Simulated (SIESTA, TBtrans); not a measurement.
# Green-function transport: 21 atomic layers of GaP(001), P-terminated, between Fe(100) leads (relaxed at zero bias, lead layers held)

A study of how the conductance of 21 atomic layers of GaP(001), P-terminated, between Fe(100) leads (relaxed at zero bias, lead layers held) changes with the level of theory. The current runs along the third cell vector; the first and last atoms are layers of the leads.

Main program and level: SIESTA 5.4.2 and TBtrans 5.4.2; PBE, numerical atomic orbitals (DZP), PseudoDojo norm-conserving files converted to PSML; other levels are named step by step, in the first sound run; inputs show where later runs differ.

## Step 1: The structure

The cell holds 55 atoms: 34 Fe, 11 P and 10 Ga. Cell: a = 4.002 Å, b = 4.002 Å, c = 52.411 Å, α = 90.0°, β = 90.0°, γ = 90.0°. Regions: left electrode layer, 12 atoms (12 Fe); scattering region, 31 atoms (10 Fe, 11 P and 10 Ga); right electrode layer, 12 atoms (12 Fe). The structure's axis is c.

## Step 2: Relaxing the channel

The cell was put together by a script, and a conductance hangs on how the channel binds, so the channel relaxes first, in a cell of fixed length. The input lists the atoms that are held; the electrode layers are among them, since they must match the electrode run.

RELAX.fdf

```
SystemLabel RELAX
NumberOfAtoms 55
NumberOfSpecies 3
%block ChemicalSpeciesLabel
  1 26 Fe
  2 15 P
  3 31 Ga
%endblock ChemicalSpeciesLabel
LatticeConstant 1.0 Ang
%block LatticeVectors
  4.002224 0.000000 0.000000
  0.000000 4.002224 0.000000
  0.000000 0.000000 52.410825
%endblock LatticeVectors
AtomicCoordinatesFormat Ang
%block AtomicCoordinatesAndAtomicSpecies
  0.000000 0.000000 0.707500 1
  2.001112 2.001112 0.707500 1
  2.001112 0.000000 2.122500 1
  0.000000 2.001112 2.122500 1
  0.000000 0.000000 3.537500 1
  2.001112 2.001112 3.537500 1
  2.001112 0.000000 4.952500 1
  0.000000 2.001112 4.952500 1
  0.000000 0.000000 6.367500 1
  2.001112 2.001112 6.367500 1
  2.001112 0.000000 7.782500 1
  0.000000 2.001112 7.782500 1
  0.000000 0.000000 9.197500 1
  2.001112 2.001112 9.197500 1
  2.001112 0.000000 10.612500 1
  0.000000 2.001112 10.612500 1
  0.000000 0.000000 12.060412 2
  2.001112 0.000000 13.404162 3
  2.001112 2.001112 14.747912 2
  0.000000 2.001112 16.091662 3
  0.000000 0.000000 17.435412 2
  2.001112 0.000000 18.779162 3
  2.001112 2.001112 20.122912 2
  0.000000 2.001112 21.466662 3
  0.000000 0.000000 22.810412 2
  2.001112 0.000000 24.154162 3
  2.001112 2.001112 25.497912 2
  0.000000 2.001112 26.841662 3
  0.000000 0.000000 28.185412 2
  2.001112 0.000000 29.529162 3
  2.001112 2.001112 30.872912 2
  0.000000 2.001112 32.216662 3
  0.000000 0.000000 33.560412 2
  2.001112 0.000000 34.904162 3
  2.001112 2.001112 36.247912 2
  0.000000 2.001112 37.591662 3
  0.000000 0.000000 38.935412 2
  2.001112 0.000000 40.383325 1
  0.000000 2.001112 40.383325 1
  0.000000 0.000000 41.798325 1
  2.001112 2.001112 41.798325 1
  2.001112 0.000000 43.213325 1
  0.000000 2.001112 43.213325 1
  0.000000 0.000000 44.628325 1
  2.001112 2.001112 44.628325 1
  2.001112 0.000000 46.043325 1
  0.000000 2.001112 46.043325 1
  0.000000 0.000000 47.458325 1
  2.001112 2.001112 47.458325 1
  2.001112 0.000000 48.873325 1
  0.000000 2.001112 48.873325 1
  0.000000 0.000000 50.288325 1
  2.001112 2.001112 50.288325 1
  2.001112 0.000000 51.703325 1
  0.000000 2.001112 51.703325 1
%endblock AtomicCoordinatesAndAtomicSpecies
%block DM.InitSpin
  1 2.50
  2 2.50
  3 2.50
  4 2.50
  5 2.50
  6 2.50
  7 2.50
  8 2.50
  9 2.50
  10 2.50
  11 2.50
  12 2.50
  13 2.50
  14 2.50
  15 2.50
  16 2.50
  38 2.50
  39 2.50
  40 2.50
  41 2.50
  42 2.50
  43 2.50
  44 2.50
  45 2.50
  46 2.50
  47 2.50
  48 2.50
  49 2.50
  50 2.50
  51 2.50
  52 2.50
  53 2.50
  54 2.50
  55 2.50
%endblock DM.InitSpin
XC.Functional GGA
XC.Authors PBE
PAO.BasisSize DZP
PAO.EnergyShift 0.01 Ry
PAO.SplitNorm 0.15
Mesh.Cutoff 200 Ry
ElectronicTemperature 1200 K
Spin polarized
MaxSCFIterations 100
SCF.MustConverge false
SCF.DM.Tolerance 0.001
SCF.H.Tolerance 0.01 eV
SCF.Mixer.Method Pulay
SCF.Mixer.Weight 0.1
SCF.Mixer.History 8
WriteMullikenPop 1
%block kgrid.MonkhorstPack
  3 0 0 0.0
  0 3 0 0.0
  0 0 1 0.0
%endblock kgrid.MonkhorstPack
MD.TypeOfRun Broyden
MD.Steps 14
MD.MaxForceTol 0.1 eV/Ang
MD.MaxDispl 0.15 Ang
Geometry.Must.Converge false
WriteForces true
WriteMDXmol true
%block Geometry.Constraints
  atom [1 -- 12]
  atom [44 -- 55]
%endblock Geometry.Constraints
```

Run with:

```
OMP_NUM_THREADS=1 mpirun -n 4 siesta RELAX.fdf > relax.out
```

The program printed:

```text
[set-up: chosen lines alone; mixer, timer, moment and ruler lines and repeats of a warning are left out throughout]
                           *  WELCOME TO SIESTA  *
reinit: Reading from file RELAX.fdf
reinit: System Label: RELAX
Semicore shell(s) with  8 electrons included in the valence for Fe
Semicore shell(s) with 10 electrons included in the valence for Ga
%block PAO.Basis                 # Define Basis set
# WARNING: This information might be incomplete!
Fe                    5                    # Species label, number of l-shells
 n=3   0   1                         # n, l, Nzeta
   2.379
   1.000
 n=4   0   2                         # n, l, Nzeta
   6.575      4.796
   1.000      1.000
 n=3   1   1                         # n, l, Nzeta
   2.635
   1.000
 n=4   1   1                         # n, l, Nzeta
   6.575
   1.000
 n=3   2   2                         # n, l, Nzeta
   4.098      2.575
   1.000      1.000
P                     2                    # Species label, number of l-shells
 n=3   0   2                         # n, l, Nzeta
   4.859      3.414
   1.000      1.000
 n=3   1   2 P   1                   # n, l, Nzeta, Polarization, NzetaPol
   6.081      4.321
   1.000      1.000
Ga                    4                    # Species label, number of l-shells
 n=4   0   2                         # n, l, Nzeta
   5.761      4.135
   1.000      1.000
 n=4   1   2                         # n, l, Nzeta
   7.969      5.866
   1.000      1.000
 n=3   2   1                         # n, l, Nzeta
   3.094
   1.000
 n=4   2   1                         # n, l, Nzeta
   7.969
   1.000
%endblock PAO.Basis
siesta: System type = bulk
initatomlists: Number of atoms, orbitals, and projectors:     55   969   990
redata: Spin configuration                          = collinear
redata: Mesh Cutoff                                 =   200.0000 Ry
redata: Max. number of SCF Iter                     =      100
Total number of electrons:   729.000000
siesta: k-grid: Number of k-points = 5
  [ 1 -- 12 ]
  [ 44 -- 55 ]
                        Begin Broyden opt. move =      0
Attempting to read DM from file... Failed...
InitMesh: MESH = 36 x 36 x 450 = 583200
InitMesh: Mesh cutoff (required, used) =   200.000   203.744 Ry
[...]
iscf     Eharris(eV)        E_KS(eV)     FreeEng(eV)     dDmax    Ef(eV) dHmax(eV)
   scf:    1  -136223.269762  -137983.618318  -137985.427801  0.695824 -2.359764198.974580
   scf:    2  2273240.658363   650901.525182   650900.613699  5.770952 -7.651950**********
   scf:    3   -46087.387321  -132783.137694  -132785.002975  5.855728 -3.105807654.081655
   scf:    4  -139440.586288  -138691.077103  -138692.309489  0.504936 -3.270215 58.923279
   scf:    5  -138345.938251  -138658.260712  -138659.520240  0.277602 -3.294005 57.626438
   scf:    6  -137331.430926  -138294.666266  -138295.841394  0.226709 -3.367490194.414500
   scf:    7  -138767.993765  -138765.834476  -138767.062459  0.191588 -3.433089 16.782424
   scf:    8  -138746.248905  -138769.051966  -138770.222551  0.127544 -3.759669 32.780347
   scf:    9  -138792.295564  -138794.776593  -138795.998000  0.122280 -3.972478 12.725544
   scf:   10  -138762.232843  -138790.333417  -138791.568063  0.127864 -3.874218 17.632670
   scf:   11  -138797.724245  -138801.368895  -138802.607936  0.107021 -4.062600  6.619956
   scf:   12  -138803.580869  -138803.283301  -138804.518557  0.023285 -4.135137  3.845194
[... 162 or more further cycles, with the geometry moves between them ...]
   scf:   20  -138804.880622  -138804.916916  -138805.989050  0.003863 -4.121799  0.705063
   scf:   21  -138804.919875  -138804.926707  -138805.999593  0.002757 -4.122155  0.203949
   scf:   22  -138804.925785  -138804.927297  -138805.999936  0.000536 -4.122249  0.096193
   scf:   23  -138804.927437  -138804.927691  -138806.000399  0.000327 -4.122149  0.060249
   scf:   24  -138804.927891  -138804.927844  -138806.000501  0.000119 -4.122168  0.016687
   scf:   25  -138804.927683  -138804.927787  -138806.000474  0.000050 -4.122143  0.049046
   scf:   26  -138804.927819  -138804.927831  -138806.000497  0.000074 -4.122157  0.018678
   scf:   27  -138804.927695  -138804.927784  -138806.000491  0.000064 -4.122115  0.031467
   scf:   28  -138804.927912  -138804.927863  -138806.000512  0.000055 -4.122153  0.010929
   scf:   29  -138804.927822  -138804.927847  -138806.000514  0.000041 -4.122141  0.010437
   scf:   30  -138804.927837  -138804.927844  -138806.000513  0.000041 -4.122122  0.012366
   scf:   31  -138804.927881  -138804.927864  -138806.000518  0.000053 -4.122145  0.004263
SCF Convergence by DM+H criterion
max |DM_out - DM_in|         :     0.0000526131
max |H_out - H_in|      (eV) :     0.0042627619
SCF cycle converged after 31 iterations
[...]
siesta: E_KS(eV) =          -138804.9279
[...]
Max    0.073262    constrained
[...]
[... cut ...]
[...]
outcoor: Relaxed atomic coordinates (Ang):
[...]
siesta: Final energy (eV):
siesta:  Band Struct. =  -22316.326447
siesta:       Kinetic =   71158.176980
siesta:       Hartree = 1090645.996122
siesta:         Edftu =       0.000000
siesta:       Eso     =       0.000000
siesta:    Ext. field =       0.000000
siesta:         Exch. =  -21514.972881
siesta:         Corr. =   -1257.614423
siesta:     Bulk bias =       0.000000
siesta:   Exch.-corr. =  -22772.587305
siesta:  Ion-electron =-2253901.889754
siesta:       Ion-ion =  976065.376093
siesta:       Ekinion =       0.000000
siesta: D3 dispersion =       0.000000
siesta:         Total = -138804.927864
siesta:         Fermi =      -4.122145
[...]
WARNING: BASIS_ENTHALPY and BASIS_HARRIS_ENTHALPY files are deprecated. They will be removed in future releases.
[...]
Job completed
Job completed
```

The job ended after 1.9 h (4 MPI ranks of Arm Neoverse V2, shared host; peak memory 1.5 GiB).

The steps of the relaxation:

```csv
step,energy less that of the first step (eV)
1,0.0000
2,-0.1831
4,-0.7207
5,-0.8499
7,-0.8757
8,-0.8655
10,-0.8850
11,-0.8864
13,-0.8889
14,-0.9005
```

The atoms that moved most (Å):

| atom | dx | dy | dz | length |
| --- | --- | --- | --- | --- |
| P17 | 0.000 | 0.000 | -0.326 | 0.326 |
| P37 | 0.000 | 0.000 | 0.322 | 0.322 |
| Fe39 | 0.000 | 0.000 | -0.086 | 0.086 |
| Fe15 | 0.000 | 0.000 | 0.082 | 0.082 |
| Ga18 | 0.000 | 0.000 | -0.051 | 0.051 |
| Ga36 | 0.000 | 0.000 | 0.050 | 0.050 |
| Fe41 | 0.000 | 0.000 | -0.049 | 0.049 |
| Fe14 | 0.000 | 0.000 | 0.039 | 0.039 |

Numbers from this step:

```yaml
free_energy: -138806.0005 eV
fermi_energy: -4.122 eV
orbitals: 969
largest_force_component_on_a_free_atom: 0.07326 eV/Å
geometry_steps: 15
```

Mulliken moment by element, in μB:

```
element  atoms   mean  spread (r.m.s.)  least  largest
     Fe     34   2.24             0.10   1.92     2.40
      P     11  -0.02             0.04  -0.11     0.00
     Ga     10  -0.01             0.03  -0.07     0.00
```

The atoms farthest from the mean of their element:

```
atom        x, y, z (Å)  Mulliken moment (μB)
Fe39  0.00, 2.00, 40.30                  1.92
Fe15  2.00, 0.00, 10.69                  1.93
Fe13   0.00, 0.00, 9.22                  2.40
Fe14   2.00, 2.00, 9.24                  2.39
Fe40  0.00, 0.00, 41.77                  2.39
Fe41  2.00, 2.00, 41.75                  2.39
Fe42  2.00, 0.00, 43.19                  2.36
Fe12   0.00, 2.00, 7.78                  2.35
```

The path lists 10 of the run's 15 geometries, picked evenly, with step numbers rebuilt afterwards that can be off by one. From the first geometry to the last the energy changes by -0.899 eV.

## Step 3: Bulk run of the lead

This step: PBE, numerical atomic orbitals (DZP), PseudoDojo norm-conserving files converted to PSML; periodic bulk run (SIESTA 5.4.2).

System of this step: principal layer of the lead. The cell holds 12 atoms: 12 Fe. Its edges and angles: a = 4.002 Å, b = 4.002 Å, c = 8.490 Å, α = 90.0°, β = 90.0°, γ = 90.0°. The structure's axis is c.

The half-infinite leads enter through self-energies, which come from the Hamiltonian of one bulk principal layer. This run also gives the lead's Fermi level, to which the junction is matched.

ELEC.fdf

```
SystemLabel ELEC
NumberOfAtoms 12
NumberOfSpecies 3
%block ChemicalSpeciesLabel
  1 26 Fe
  2 15 P
  3 31 Ga
%endblock ChemicalSpeciesLabel
LatticeConstant 1.0 Ang
%block LatticeVectors
  4.002224 0.000000 0.000000
  0.000000 4.002224 0.000000
  0.000000 0.000000 8.490000
%endblock LatticeVectors
AtomicCoordinatesFormat Ang
%block AtomicCoordinatesAndAtomicSpecies
  0.000000 0.000000 0.707500 1
  2.001112 2.001112 0.707500 1
  2.001112 0.000000 2.122500 1
  0.000000 2.001112 2.122500 1
  0.000000 0.000000 3.537500 1
  2.001112 2.001112 3.537500 1
  2.001112 0.000000 4.952500 1
  0.000000 2.001112 4.952500 1
  0.000000 0.000000 6.367500 1
  2.001112 2.001112 6.367500 1
  2.001112 0.000000 7.782500 1
  0.000000 2.001112 7.782500 1
%endblock AtomicCoordinatesAndAtomicSpecies
%block DM.InitSpin
  1 2.50
  2 2.50
  3 2.50
  4 2.50
  5 2.50
  6 2.50
  7 2.50
  8 2.50
  9 2.50
  10 2.50
  11 2.50
  12 2.50
%endblock DM.InitSpin
XC.Functional GGA
XC.Authors PBE
PAO.BasisSize DZP
PAO.EnergyShift 0.01 Ry
PAO.SplitNorm 0.15
Mesh.Cutoff 300 Ry
ElectronicTemperature 300 K
Spin polarized
MaxSCFIterations 200
SCF.MustConverge true
SCF.DM.Tolerance 0.0001
SCF.H.Tolerance 0.001 eV
SCF.Mixer.Method Pulay
SCF.Mixer.Weight 0.05
SCF.Mixer.History 10
WriteMullikenPop 1
%block kgrid.MonkhorstPack
  6 0 0 0.0
  0 6 0 0.0
  0 0 12 0.0
%endblock kgrid.MonkhorstPack
Diag.ParallelOverK true
TS.HS.Save true
TS.DE.Save true
```

Run with:

```
OMP_NUM_THREADS=1 mpirun -n 4 siesta ELEC.fdf > periodic.lead.out
```

The program printed:

```text
[set-up: chosen lines alone; mixer, timer, moment and ruler lines and repeats of a warning are left out throughout]
                           *  WELCOME TO SIESTA  *
reinit: Reading from file ELEC.fdf
reinit: System Label: ELEC
Semicore shell(s) with  8 electrons included in the valence for Fe
Semicore shell(s) with 10 electrons included in the valence for Ga
%block PAO.Basis                 # Define Basis set
# WARNING: This information might be incomplete!
Fe                    5                    # Species label, number of l-shells
 n=3   0   1                         # n, l, Nzeta
   2.379
   1.000
 n=4   0   2                         # n, l, Nzeta
   6.575      4.796
   1.000      1.000
 n=3   1   1                         # n, l, Nzeta
   2.635
   1.000
 n=4   1   1                         # n, l, Nzeta
   6.575
   1.000
 n=3   2   2                         # n, l, Nzeta
   4.098      2.575
   1.000      1.000
P                     2                    # Species label, number of l-shells
 n=3   0   2                         # n, l, Nzeta
   4.859      3.414
   1.000      1.000
 n=3   1   2 P   1                   # n, l, Nzeta, Polarization, NzetaPol
   6.081      4.321
   1.000      1.000
Ga                    4                    # Species label, number of l-shells
 n=4   0   2                         # n, l, Nzeta
   5.761      4.135
   1.000      1.000
 n=4   1   2                         # n, l, Nzeta
   7.969      5.866
   1.000      1.000
 n=3   2   1                         # n, l, Nzeta
   3.094
   1.000
 n=4   2   1                         # n, l, Nzeta
   7.969
   1.000
%endblock PAO.Basis
siesta: System type = bulk
initatomlists: Number of atoms, orbitals, and projectors:     12   228   216
redata: Spin configuration                          = collinear
redata: Mesh Cutoff                                 =   300.0000 Ry
redata: Max. number of SCF Iter                     =      200
Total number of electrons:   192.000000
siesta: k-grid: Number of k-points = 240
Attempting to read DM from file... Failed...
InitMesh: MESH = 48 x 48 x 90 = 207360
InitMesh: Mesh cutoff (required, used) =   300.000   310.579 Ry
[...]
iscf     Eharris(eV)        E_KS(eV)     FreeEng(eV)     dDmax    Ef(eV) dHmax(eV)
   scf:    1   -40762.544081   -40880.024378   -40880.044632  0.476483 -2.216763 11.382260
   scf:    2   -40898.019531   -40889.247232   -40889.270209  0.043754 -2.578233  9.795123
   scf:    3   -40921.510044   -40915.604597   -40915.634112  0.238028 -4.828814  0.719027
   scf:    4   -40915.301884   -40915.642905   -40915.673283  0.023553 -4.565821  0.839085
   scf:    5   -40916.151918   -40915.890375   -40915.919462  0.038022 -4.657958  0.258410
   scf:    6   -40915.930461   -40915.914715   -40915.943966  0.004598 -4.704179  0.086423
   scf:    7   -40915.912724   -40915.917021   -40915.946484  0.008987 -4.748558  0.094943
   scf:    8   -40915.920448   -40915.919675   -40915.948928  0.001899 -4.727437  0.006093
   scf:    9   -40915.919744   -40915.919717   -40915.948949  0.000374 -4.728398  0.003354
   scf:   10   -40915.919711   -40915.919714   -40915.948948  0.000023 -4.728473  0.003535
   scf:   11   -40915.919717   -40915.919715   -40915.948949  0.000012 -4.728468  0.003492
   scf:   12   -40915.919753   -40915.919735   -40915.948951  0.000126 -4.727093  0.000810
mix: Pulay -- inversion failed, > SVD [rank/size] 7 / 9
   scf:   13   -40915.919733   -40915.919734   -40915.948951  0.000009 -4.727110  0.000733
SCF Convergence by DM+H criterion
max |DM_out - DM_in|         :     0.0000090428
max |H_out - H_in|      (eV) :     0.0007326963
SCF cycle converged after 13 iterations
[...]
siesta: E_KS(eV) =           -40915.9197
[...]
Max    0.000000    constrained
[...]
siesta: Final energy (eV):
siesta:  Band Struct. =   -6998.887456
siesta:       Kinetic =   18810.430183
siesta:       Hartree =    9997.167216
siesta:         Edftu =       0.000000
siesta:       Eso     =       0.000000
siesta:    Ext. field =       0.000000
siesta:         Exch. =   -5493.551747
siesta:         Corr. =    -315.207046
siesta:     Bulk bias =       0.000000
siesta:   Exch.-corr. =   -5808.758793
siesta:  Ion-electron =  -39971.668689
siesta:       Ion-ion =  -23943.089651
siesta:       Ekinion =       0.000000
siesta: D3 dispersion =       0.000000
siesta:         Total =  -40915.919734
siesta:         Fermi =      -4.727110
[...]
WARNING: BASIS_ENTHALPY and BASIS_HARRIS_ENTHALPY files are deprecated. They will be removed in future releases.
[...]
Mulliken Atomic Populations:
Atom #   charge [q] valence [e]      Sz [e]  Species
     1     0.000000   16.000000    2.223468  Fe
     2     0.000000   16.000000    2.223468  Fe
     3     0.000000   16.000000    2.223468  Fe
     4    -0.000000   16.000000    2.223468  Fe
     5     0.000000   16.000000    2.223468  Fe
     6    -0.000000   16.000000    2.223468  Fe
     7     0.000000   16.000000    2.223468  Fe
     8    -0.000000   16.000000    2.223468  Fe
     9     0.000000   16.000000    2.223468  Fe
    10    -0.000000   16.000000    2.223468  Fe
    11    -0.000000   16.000000    2.223468  Fe
    12    -0.000000   16.000000    2.223468  Fe
-------------------------------------------
 Total    -0.000000               26.681613
[...]
Job completed
Job completed
```

The job ended after 89 s (4 MPI ranks; peak memory 0.95 GiB).

Numbers from this step:

```yaml
free_energy: -40915.9490 eV
fermi_energy: -4.727 eV
orbitals: 228
largest_coupling_past_the_next_principal_layer: 0 eV
```

Mulliken moment by atom:

```
atom  Mulliken moment (μB)
 Fe1                  2.22
 Fe2                  2.22
 Fe3                  2.22
 Fe4                  2.22
 Fe5                  2.22
 Fe6                  2.22
 Fe7                  2.22
 Fe8                  2.22
 Fe9                  2.22
Fe10                  2.22
Fe11                  2.22
Fe12                  2.22
```

SIESTA lists orbital radii in bohr. The longest on the lead's atoms, 6.58 bohr, is 3.48 Å, so two such orbitals overlap up to 6.96 Å; the nearest atoms of layers two apart are 10.11 Å apart. The projectors of the pseudopotentials let the Hamiltonian reach a little farther than the overlap.

The open system couples each principal layer to its neighbours alone. The stored Hamiltonian has no element past the next layer.

[end of part 1 of 4]

[Logs are printed without paths, hosts, clocks, repeated set-up lines and the standing remarks that a program may print on its own settings, such as how far it seeks lower states.]

[Hosts, paths, dates, database ids (printed as entryN), source tags and the programs' standing remarks are cut or masked in the printed files.]

[The hand estimate by Mott's formula is printed only where it lies within 25 % of the full integral.]
